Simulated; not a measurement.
# OH on Al(111): change of the work function, part 2 of 5

Aim: the work function of Al(111) at several coverages of OH (hcp site), and the dipole that each adsorbate carries.

Plane-wave DFT, PBE, built-in PAW (the session's first sound run).

So far, work function, upper face (eV): step 2 (the clean slab) 4.02.

## Step 3: Adsorbate added, k-mesh 3×3×1, coverage 0.0625 ML

System of this step: OH/Al(111). The cell holds 66 atoms: 64 Al, 1 O and 1 H. Cell: a = 11.455 Å, b = 11.455 Å, c = 26.811 Å, α = 90.0°, β = 90.0°, γ = 60.0°. Vacuum lies along c.

The clean slab as it ended is repeated in the plane and the adsorbate is set on one face; the cell's size fixes the coverage, and the k-mesh shrinks with it to keep the sampling density about even. Adsorbate and upper layers relax, since the dipole depends on the height.

The input, input.yaml:

```yaml
crystal:
  lattice:
    - [11.4551298553, 0.0, 0.0]
    - [5.7275649276, 9.9204334583, 0.0]
    - [0.0, 0.0, 26.8110969035]
  atoms:
    - { symbol: Al, position: [0.0, 0.0, 0.3356819019] }
    - { symbol: Al, position: [0.0833333333, 0.0833333333, 0.4228946183] }
    - { symbol: Al, position: [0.1666666667, 0.1666666667, 0.508146303] }
    - { symbol: Al, position: [0.0, 0.0, 0.5951831211] }
    - { symbol: Al, position: [0.0, 0.25, 0.3356819019] }
    - { symbol: Al, position: [0.0833333333, 0.3333333333, 0.4228946183] }
    - { symbol: Al, position: [0.1666666667, 0.4166666667, 0.508146303] }
    - { symbol: Al, position: [0.0, 0.25, 0.5951831211] }
    - { symbol: Al, position: [0.0, 0.5, 0.3356819019] }
    - { symbol: Al, position: [0.0833333333, 0.5833333333, 0.4228946183] }
    - { symbol: Al, position: [0.1666666667, 0.6666666667, 0.508146303] }
    - { symbol: Al, position: [0.0, 0.5, 0.5951831211] }
    - { symbol: Al, position: [0.0, 0.75, 0.3356819019] }
    - { symbol: Al, position: [0.0833333333, 0.8333333333, 0.4228946183] }
    - { symbol: Al, position: [0.1666666667, 0.9166666667, 0.508146303] }
    - { symbol: Al, position: [0.0, 0.75, 0.5951831211] }
    - { symbol: Al, position: [0.25, 0.0, 0.3356819019] }
    - { symbol: Al, position: [0.3333333333, 0.0833333333, 0.4228946183] }
    - { symbol: Al, position: [0.4166666667, 0.1666666667, 0.508146303] }
    - { symbol: Al, position: [0.25, 0.0, 0.5951831211] }
    - { symbol: Al, position: [0.25, 0.25, 0.3356819019] }
    - { symbol: Al, position: [0.3333333333, 0.3333333333, 0.4228946183] }
    - { symbol: Al, position: [0.4166666667, 0.4166666667, 0.508146303] }
    - { symbol: Al, position: [0.25, 0.25, 0.5951831211] }
    - { symbol: Al, position: [0.25, 0.5, 0.3356819019] }
    - { symbol: Al, position: [0.3333333333, 0.5833333333, 0.4228946183] }
    - { symbol: Al, position: [0.4166666667, 0.6666666667, 0.508146303] }
    - { symbol: Al, position: [0.25, 0.5, 0.5951831211] }
    - { symbol: Al, position: [0.25, 0.75, 0.3356819019] }
    - { symbol: Al, position: [0.3333333333, 0.8333333333, 0.4228946183] }
    - { symbol: Al, position: [0.4166666667, 0.9166666667, 0.508146303] }
    - { symbol: Al, position: [0.25, 0.75, 0.5951831211] }
    - { symbol: Al, position: [0.5, 0.0, 0.3356819019] }
    - { symbol: Al, position: [0.5833333333, 0.0833333333, 0.4228946183] }
    - { symbol: Al, position: [0.6666666667, 0.1666666667, 0.508146303] }
    - { symbol: Al, position: [0.5, 0.0, 0.5951831211] }
    - { symbol: Al, position: [0.5, 0.25, 0.3356819019] }
    - { symbol: Al, position: [0.5833333333, 0.3333333333, 0.4228946183] }
    - { symbol: Al, position: [0.6666666667, 0.4166666667, 0.508146303] }
    - { symbol: Al, position: [0.5, 0.25, 0.5951831211] }
    - { symbol: Al, position: [0.5, 0.5, 0.3356819019] }
    - { symbol: Al, position: [0.5833333333, 0.5833333333, 0.4228946183] }
    - { symbol: Al, position: [0.6666666667, 0.6666666667, 0.508146303] }
    - { symbol: Al, position: [0.5, 0.5, 0.5951831211] }
    - { symbol: Al, position: [0.5, 0.75, 0.3356819019] }
    - { symbol: Al, position: [0.5833333333, 0.8333333333, 0.4228946183] }
    - { symbol: Al, position: [0.6666666667, 0.9166666667, 0.508146303] }
    - { symbol: Al, position: [0.5, 0.75, 0.5951831211] }
    - { symbol: Al, position: [0.75, 0.0, 0.3356819019] }
    - { symbol: Al, position: [0.8333333333, 0.0833333333, 0.4228946183] }
    - { symbol: Al, position: [0.9166666667, 0.1666666667, 0.508146303] }
    - { symbol: Al, position: [0.75, 0.0, 0.5951831211] }
    - { symbol: Al, position: [0.75, 0.25, 0.3356819019] }
    - { symbol: Al, position: [0.8333333333, 0.3333333333, 0.4228946183] }
    - { symbol: Al, position: [0.9166666667, 0.4166666667, 0.508146303] }
    - { symbol: Al, position: [0.75, 0.25, 0.5951831211] }
    - { symbol: Al, position: [0.75, 0.5, 0.3356819019] }
    - { symbol: Al, position: [0.8333333333, 0.5833333333, 0.4228946183] }
    - { symbol: Al, position: [0.9166666667, 0.6666666667, 0.508146303] }
    - { symbol: Al, position: [0.75, 0.5, 0.5951831211] }
    - { symbol: Al, position: [0.75, 0.75, 0.3356819019] }
    - { symbol: Al, position: [0.8333333333, 0.8333333333, 0.4228946183] }
    - { symbol: Al, position: [0.9166666667, 0.9166666667, 0.508146303] }
    - { symbol: Al, position: [0.75, 0.75, 0.5951831211] }
    - { symbol: O, position: [0.1666666667, 0.1666666667, 0.6277660688] }
    - { symbol: H, position: [0.1666666667, 0.1666666667, 0.6643180981] }
kpoints:
  mp_grid: { grid: [3, 3, 1] }
hamiltonian:
  xc: pbe
scf:
  occupations: { method: fermi_dirac, width: 0.1 }
  convergence: { dr2_threshold: 1.0e-08 }
efield:
  axis: 3
  dipole_correction: true
  ramp_position: 0.97
  ramp_width: 0.06
relax:
  f_tol: 0.02
  max_steps: 60
  constraints:
    - { sites: [0, 1, 4, 5, 8, 9, 12, 13, 16, 17, 20, 21, 24, 25, 28, 29, 32, 33, 36, 37, 40, 41, 44, 45, 48, 49, 52, 53, 56, 57, 60, 61] }
output:
  bader: true
  write_potential: true
  write_density: true
  volumetric_format: npy
```

Command:

```bash
> dft run input.yaml --threads 4 --pin off --max-ram 6144MiB --backend cpu --events-out ev --progress --plain --runs-dir out
```

Numbers of over 12 decimals in the logs are rounded to 6 here.

What it wrote:

```text
[...]
Crystal: 66 atoms, lattice volume = 3046.809 Å³
Basis set: ecut = 420 eV, 59579 PW (Γ), exchange–correlation on 160×160×360 points (8 copies of the dense FFT grid, shifted against one another)
Bands: 166, of which v1, the nominal top of the filled ones, is band 100 counted from 1 (99 counted from 0)
Symmetry: 6 space group operations
[...]
k-points: 3 of 9 (time reversal used)
[...]
SCF iter   1: F=—  HF=-34971.758038 eV  |F-HF|=—  |Δ(HF+E_count)|=         —  Δρ=1.63e-3  dr2=1.22e0  ethr=1.77e-3  p=0.103 e·Å  D=6.13e-3 V/Å  ΔV_dip=-0.16 eV  dr2_dipole=8.60e-2  V_vac-E_F(+/−)=3.78/3.95 eV  ⟨swp⟩=11.3  Hψ=3212  notcnv=0  defer=16
[...]
SCF iter   9: F=-34971.675885 eV  HF=-34971.675885 eV  |F-HF|=1.22e-9  |Δ(HF+E_count)|=   2.35e-8  Δρ=9.71e-8  dr2=6.60e-10  ethr=5.03e-12  p=0.243 e·Å  D=1.44e-2 V/Å  ΔV_dip=-0.39 eV  dr2_dipole=7.47e-11  V_vac-E_F(+/−)=3.64/4.03 eV  ⟨swp⟩=9.0  Hψ=2789  notcnv=0
SCF 1 converged in 9 iterations: F = -34971.675885 eV  dr2 = 6.60e-10
[...]
relax step   1: F+E_penalty+E_count = -34971.67588529 eV  Δ(F+E_penalty+E_count) = +0.000e0 eV  max|allowed force component| = 2.758e0 eV/Å  Δτ_max = 0.0000 Å  (9 SCF iters, accepted)
[...]
SCF iter   8: F=-34972.025394 eV  HF=-34972.025394 eV  |F-HF|=9.04e-9  |Δ(HF+E_count)|=   6.44e-8  Δρ=1.66e-7  dr2=2.18e-9  ethr=5.03e-12  p=0.247 e·Å  D=1.47e-2 V/Å  ΔV_dip=-0.39 eV  dr2_dipole=7.37e-11  V_vac-E_F(+/−)=3.64/4.03 eV  ⟨swp⟩=10.3  Hψ=3085  notcnv=0
SCF 2 converged in 8 iterations: F = -34972.025394 eV  dr2 = 2.18e-9
[...]
relax step   2: F+E_penalty+E_count = -34972.02539398 eV  Δ(F+E_penalty+E_count) = -3.495e-1 eV  max|allowed force component| = 2.069e0 eV/Å  Δτ_max = 0.0686 Å  (8 SCF iters, accepted)
SCF iter   1: F=—  HF=-34972.400063 eV  |F-HF|=—  |Δ(HF+E_count)|=         —  Δρ=5.20e-3  dr2=6.36e-1  ethr=1.13e-3  p=0.247 e·Å  D=1.47e-2 V/Å  ΔV_dip=-0.39 eV  dr2_dipole=3.37e-2  V_vac-E_F(+/−)=3.65/4.04 eV  ⟨swp⟩=5.0  Hψ=1677  notcnv=0  defer=30
[...]
SCF iter   9: F=-34972.245470 eV  HF=-34972.245470 eV  |F-HF|=2.07e-9  |Δ(HF+E_count)|=   4.16e-8  Δρ=9.93e-8  dr2=5.22e-10  ethr=5.03e-12  p=0.240 e·Å  D=1.42e-2 V/Å  ΔV_dip=-0.38 eV  dr2_dipole=2.15e-11  V_vac-E_F(+/−)=3.65/4.03 eV  ⟨swp⟩=9.7  Hψ=2812  notcnv=0
SCF 3 converged in 9 iterations: F = -34972.245470 eV  dr2 = 5.22e-10
[...]
relax step   3: F+E_penalty+E_count = -34972.24546979 eV  Δ(F+E_penalty+E_count) = -2.201e-1 eV  max|allowed force component| = 2.986e0 eV/Å  Δτ_max = 0.2000 Å  (9 SCF iters, accepted)
[...]
relax step   4: F+E_penalty+E_count = -34972.35532582 eV  Δ(F+E_penalty+E_count) = -1.099e-1 eV  max|allowed force component| = 1.100e-1 eV/Å  Δτ_max = 0.1470 Å  (7 SCF iters, accepted)
[...]
relax step   5: F+E_penalty+E_count = -34972.35777090 eV  Δ(F+E_penalty+E_count) = -2.445e-3 eV  max|allowed force component| = 2.423e-2 eV/Å  Δτ_max = 0.0315 Å  (7 SCF iters, accepted)
SCF iter   1: F=—  HF=-34972.358685 eV  |F-HF|=—  |Δ(HF+E_count)|=         —  Δρ=2.78e-4  dr2=1.65e-3  ethr=7.42e-6  p=0.241 e·Å  D=1.43e-2 V/Å  ΔV_dip=-0.38 eV  dr2_dipole=1.31e-5  V_vac-E_F(+/−)=3.65/4.03 eV  ⟨swp⟩=2.0  Hψ=1059  notcnv=0  defer=36
[...]
SCF iter   6: F=-34972.358182 eV  HF=-34972.358182 eV  |F-HF|=1.91e-8  |Δ(HF+E_count)|=   6.73e-8  Δρ=2.10e-7  dr2=1.52e-9  ethr=5.03e-12  p=0.243 e·Å  D=1.44e-2 V/Å  ΔV_dip=-0.39 eV  dr2_dipole=2.43e-11  V_vac-E_F(+/−)=3.65/4.03 eV  ⟨swp⟩=10.7  Hψ=3370  notcnv=0
SCF 6 converged in 6 iterations: F = -34972.358182 eV  dr2 = 1.52e-9
relax step   6: F+E_penalty+E_count = -34972.35818206 eV  Δ(F+E_penalty+E_count) = -4.112e-4 eV  max|allowed force component| = 2.942e-3 eV/Å  Δτ_max = 0.0101 Å  (6 SCF iters, accepted)
NSCF: frozen V_eff on 3 k-points
[...]
SCF converged after 6 iterations
Free energy (F): -34972.358182 eV
[...]
Internal energy: -34971.351922 eV  (E = F + TS)
E sigma→0 (E₀):  -34971.855052 eV
Entropy (-TS):   -1.006260 eV (-15.246 meV/atom)
Fermi energy:    0.336945 eV
Dipole field:    D = 0.014405 V/Å  (p = 0.242553 e·Å, saw-weighted, corrected)
Work function:   Φ+ = 3.6460 eV   Φ− = 4.0322 eV
[...]
--- Forces (eV/Å), atoms counted from 1 ---
  atom   1  Al     0.02136016     0.01233230     0.00401824
  atom   2  Al     0.04318491     0.02493282     0.01514039
  atom   3  Al    -0.00000000     0.00000000     0.00004441
  atom   4  Al     0.00145960     0.00084270    -0.00036495
  atom   5  Al    -0.02175013     0.01255744     0.00327247
  atom   6  Al     0.00000000    -0.04986564     0.01514039
  atom   7  Al    -0.00194555    -0.00002831     0.00050804
  atom   8  Al     0.00212120    -0.00122468    -0.00231059
  atom   9  Al     0.00000000    -0.02466459     0.00401824
  atom  10  Al     0.00850893    -0.02715607     0.00346605
  atom  11  Al    -0.00006040     0.00003487    -0.00015460
  atom  12  Al     0.00000000    -0.00168540    -0.00036495
  atom  13  Al    -0.02592604     0.01496840    -0.00274636
  atom  14  Al     0.02777231     0.00620909     0.00346605
  atom  15  Al    -0.00094825     0.00169905     0.00050804
  atom  16  Al    -0.00013778     0.00007954    -0.00135192
  atom  17  Al     0.00000000    -0.02511489     0.00327247
  atom  18  Al    -0.04318491     0.02493282     0.01514039
  atom  19  Al    -0.00099729    -0.00167074     0.00050804
  atom  20  Al    -0.00000000     0.00244935    -0.00231059
  atom  21  Al     0.02175013     0.01255744     0.00327247
  atom  22  Al     0.00195569     0.00112912    -0.04647286
  atom  23  Al    -0.00010454    -0.00006036    -0.00047420
  atom  24  Al    -0.00212120    -0.00122468    -0.00231059
  atom  25  Al    -0.00956827    -0.02238719     0.00870899
  atom  26  Al     0.00922852    -0.00532809     0.03178719
  atom  27  Al    -0.00000000     0.00012071    -0.00047420
  atom  28  Al    -0.00039061    -0.00062758     0.00006745
  atom  29  Al     0.01460374     0.01947996     0.00870899
  atom  30  Al     0.00000000    -0.00225824    -0.04647286
  atom  31  Al     0.00094825     0.00169905     0.00050804
  atom  32  Al     0.00034819     0.00065207     0.00006745
  atom  33  Al    -0.02136016     0.01233230     0.00401824
  atom  34  Al    -0.01926338     0.02094698     0.00346605
  atom  35  Al     0.00000000    -0.00006974    -0.00015460
  atom  36  Al    -0.00145960     0.00084270    -0.00036495
  atom  37  Al    -0.02417201     0.00290723     0.00870899
  atom  38  Al    -0.00000000     0.01065618     0.03178719
  atom  39  Al     0.00010454    -0.00006036    -0.00047420
  atom  40  Al    -0.00073881    -0.00002449     0.00006745
[...]
atom  55  Al     0.00194555    -0.00002831     0.00050804
  atom  56  Al     0.00073881    -0.00002449     0.00006745
  atom  57  Al     0.00956827    -0.02238719     0.00870899
  atom  58  Al    -0.00850893    -0.02715607     0.00346605
  atom  59  Al    -0.00000000     0.00026887     0.00052202
  atom  60  Al     0.00039061    -0.00062758     0.00006745
  atom  61  Al     0.02592604     0.01496840    -0.00274636
  atom  62  Al    -0.00000000     0.00000000    -0.03728625
  atom  63  Al    -0.00023285    -0.00013444     0.00052202
  atom  64  Al     0.00013778     0.00007954    -0.00135192
  atom  65  O     -0.00000000     0.00000000     0.00246096
  atom  66  H      0.00000000    -0.00000000     0.00294182
  max |Σ_I F_I| component: 2.31e-5 eV/Å
--- Band table (eV) ---
  k-point 0: bands = [... 96 lower, 0.3205, 0.4600, 0.4600, 0.5833, 0.6279, 0.6279, 0.6366, 0.7038, ... 62 higher]
  k-point 1: bands = [... 96 lower, 0.1313, 0.1338, 0.1573, 0.3265, 0.4331, 0.4335, 0.5127, 0.6076, ... 62 higher]
  k-point 2: bands = [... 96 lower, 0.3144, 0.3147, 0.3176, 0.3215, 0.3286, 0.3646, 0.3795, 0.4255, ... 62 higher]
--- Relaxed structure (6 steps of the walk, 6 accepted, 0 SCFs on fresh bases) ---
  F+E_penalty+E_count = -34972.35818206 eV   max|allowed force component| = 2.942e-3 eV/Å
  atoms:
    - { symbol: Al, position: [2.214838862254401e-17, 2.2148388622544006e-17, 0.335682] }
    - { symbol: Al, position: [0.083333, 0.083333, 0.422895] }
    - { symbol: Al, position: [0.166667, 0.166667, 0.511245] }
    - { symbol: Al, position: [-0.00115576, -0.00115576, 0.593445] }
    - { symbol: Al, position: [1.3877787807814457e-17, 0.250000, 0.335682] }
    - { symbol: Al, position: [0.083333, 0.333333, 0.422895] }
    - { symbol: Al, position: [0.167384, 0.416410, 0.507648] }
    - { symbol: Al, position: [-0.00512085, 0.252560, 0.596228] }
    - { symbol: Al, position: [2.7755575615628914e-17, 0.500000, 0.335682] }
    - { symbol: Al, position: [0.083333, 0.583333, 0.422895] }
    - { symbol: Al, position: [0.166801, 0.666599, 0.508366] }
    - { symbol: Al, position: [-0.00115576, 0.502312, 0.593445] }
    - { symbol: Al, position: [-5.551115123125783e-17, 0.75, 0.335682] }
    - { symbol: Al, position: [0.083333, 0.833333, 0.422895] }
    - { symbol: Al, position: [0.167384, 0.916206, 0.507648] }
    - { symbol: Al, position: [0.00041939, 0.749790, 0.595447] }
    - { symbol: Al, position: [0.250000, 2.2148388622644983e-17, 0.335682] }
    - { symbol: Al, position: [0.333333, 0.083333, 0.422895] }
    - { symbol: Al, position: [0.416410, 0.167384, 0.507648] }
    - { symbol: Al, position: [0.252560, -0.00512085, 0.596228] }
    - { symbol: Al, position: [0.25, 0.250000, 0.335682] }
    - { symbol: Al, position: [0.333333, 0.333333, 0.422895] }
    - { symbol: Al, position: [0.416758, 0.416758, 0.509040] }
    - { symbol: Al, position: [0.252560, 0.252560, 0.596228] }
    - { symbol: Al, position: [0.250000, 0.500000, 0.335682] }
    - { symbol: Al, position: [0.333333, 0.583333, 0.422895] }
    - { symbol: Al, position: [0.416758, 0.666485, 0.509040] }
    - { symbol: Al, position: [0.249690, 0.500293, 0.596151] }
    - { symbol: Al, position: [0.250000, 0.75, 0.335682] }
    - { symbol: Al, position: [0.333333, 0.833333, 0.422895] }
    - { symbol: Al, position: [0.416410, 0.916206, 0.507648] }
    - { symbol: Al, position: [0.249690, 0.750017, 0.596151] }
    - { symbol: Al, position: [0.500000, 2.214838862254401e-17, 0.335682] }
    - { symbol: Al, position: [0.583333, 0.083333, 0.422895] }
    - { symbol: Al, position: [0.666599, 0.166801, 0.508366] }
    - { symbol: Al, position: [0.502312, -0.00115576, 0.593445] }
    - { symbol: Al, position: [0.500000, 0.250000, 0.335682] }
    - { symbol: Al, position: [0.583333, 0.333333, 0.422895] }
    - { symbol: Al, position: [0.666485, 0.416758, 0.509040] }
    - { symbol: Al, position: [0.500293, 0.249690, 0.596151] }
[...]
- { symbol: Al, position: [0.750000, 0.250000, 0.335682] }
    - { symbol: Al, position: [0.833333, 0.333333, 0.422895] }
    - { symbol: Al, position: [0.916206, 0.416410, 0.507648] }
    - { symbol: Al, position: [0.750017, 0.249690, 0.596151] }
    - { symbol: Al, position: [0.75, 0.500000, 0.335682] }
    - { symbol: Al, position: [0.833333, 0.583333, 0.422895] }
    - { symbol: Al, position: [0.916321, 0.667358, 0.508147] }
    - { symbol: Al, position: [0.750017, 0.500293, 0.596151] }
    - { symbol: Al, position: [0.750000, 0.75, 0.335682] }
    - { symbol: Al, position: [0.833333, 0.833333, 0.422895] }
    - { symbol: Al, position: [0.916321, 0.916321, 0.508147] }
    - { symbol: Al, position: [0.749790, 0.749790, 0.595447] }
    - { symbol: O, position: [0.166667, 0.166667, 0.642491] }
    - { symbol: H, position: [0.166667, 0.166667, 0.679090] }
--- Bader charges: 66 sites ---
  site symbol  charge [e]  shift [e]
     0     Al      0.0184     0.0000
     1     Al     -0.0206     0.0000
     2     Al     -0.0075     0.0000
     3     Al     -0.0621     0.0000
     4     Al      0.0211     0.0000
     5     Al     -0.0206     0.0000
     6     Al     -0.0182     0.0000
     7     Al      0.3702     0.0004
     8     Al      0.0184     0.0000
     9     Al     -0.0271     0.0000
    10     Al     -0.0098     0.0000
    11     Al     -0.0621     0.0000
    12     Al      0.0248     0.0000
    13     Al     -0.0271     0.0000
    14     Al     -0.0182     0.0000
    15     Al      0.0076     0.0000
    16     Al      0.0211     0.0000
    17     Al     -0.0206     0.0000
    18     Al     -0.0182     0.0000
    19     Al      0.3702     0.0004
    20     Al      0.0211     0.0000
    21     Al     -0.0207     0.0000
    22     Al     -0.0175     0.0000
    23     Al      0.3701     0.0004
    24     Al      0.0265     0.0000
    25     Al     -0.0197     0.0000
    26     Al     -0.0175     0.0000
    27     Al      0.0430     0.0001
    28     Al      0.0265     0.0000
    29     Al     -0.0207     0.0000
    30     Al     -0.0182     0.0000
    31     Al      0.0430     0.0001
    32     Al      0.0184     0.0000
    33     Al     -0.0271     0.0000
    34     Al     -0.0098     0.0000
    35     Al     -0.0620     0.0000
    36     Al      0.0265     0.0000
    37     Al     -0.0197     0.0000
    38     Al     -0.0175     0.0000
    39     Al      0.0429     0.0001
[...]
54     Al     -0.0182     0.0000
    55     Al      0.0430     0.0001
    56     Al      0.0265     0.0000
    57     Al     -0.0271     0.0000
    58     Al      0.0008     0.0000
    59     Al      0.0430     0.0001
    60     Al      0.0248     0.0000
    61     Al     -0.0329     0.0000
    62     Al      0.0008     0.0000
    63     Al      0.0076     0.0000
    64      O     -1.5795     0.0025
    65      H      0.5620     0.0016
  estimated error of the sums over rays = 6.1e-4 e
```

Elapsed: 10 min, on 4 threads of Intel Xeon Platinum 8259CL at 2.50GHz (Skylake/Cascade Lake), shared host; peak memory 5 GiB.

This run has no spin polarisation although its electron count is odd.

Step by step:

| step | energy less that of the first step (eV) | largest force component (eV/Å) |
| --- | --- | --- |
| 1 | 0.0000 | 2.7577 |
| 2 | -0.3495 | 2.0686 |
| 3 | -0.5696 | 2.9861 |
| 4 | -0.6794 | 0.1100 |
| 5 | -0.6819 | 0.0242 |
| 6 | -0.6823 | 0.0029 |

Forces are held to the 6 operations that the run works with; a distortion that breaks them can't arise in this run.

The atoms that moved most (Å):

```
atom      dx      dy      dz  length
 H66   0.000   0.000   0.396   0.396
 O65   0.000   0.000   0.395   0.395
 Al3   0.000   0.000   0.083   0.083
 Al8  -0.044   0.025   0.028   0.058
Al24   0.044   0.025   0.028   0.058
Al20   0.000  -0.051   0.028   0.058
Al12   0.000   0.023  -0.047   0.052
 Al4  -0.020  -0.011  -0.047   0.052
```

This step gave:

```yaml
energy_at_zero_smearing: -34971.8551 eV
work_function_upper_face: 3.646 eV
work_function_lower_face: 4.032 eV
dipole_along_the_normal: 0.2426 e·Å
step_between_the_vacuum_levels: -0.3862 eV
```

(Continued in part 3 of 5.)

[Logs are printed without paths, hosts, clocks, repeated set-up lines and the standing remarks that a program may print on its own settings, such as how far it seeks lower states.]

[Hosts, paths, dates, database ids (printed as entryN), source tags and the programs' standing remarks are cut or masked in the printed files.]

[Maps of the electrostatic potential energy from the program leave out the sawtooth potential of an applied field or a dipole correction, so their vacuum need not be flat; planar profiles and work functions include it.]
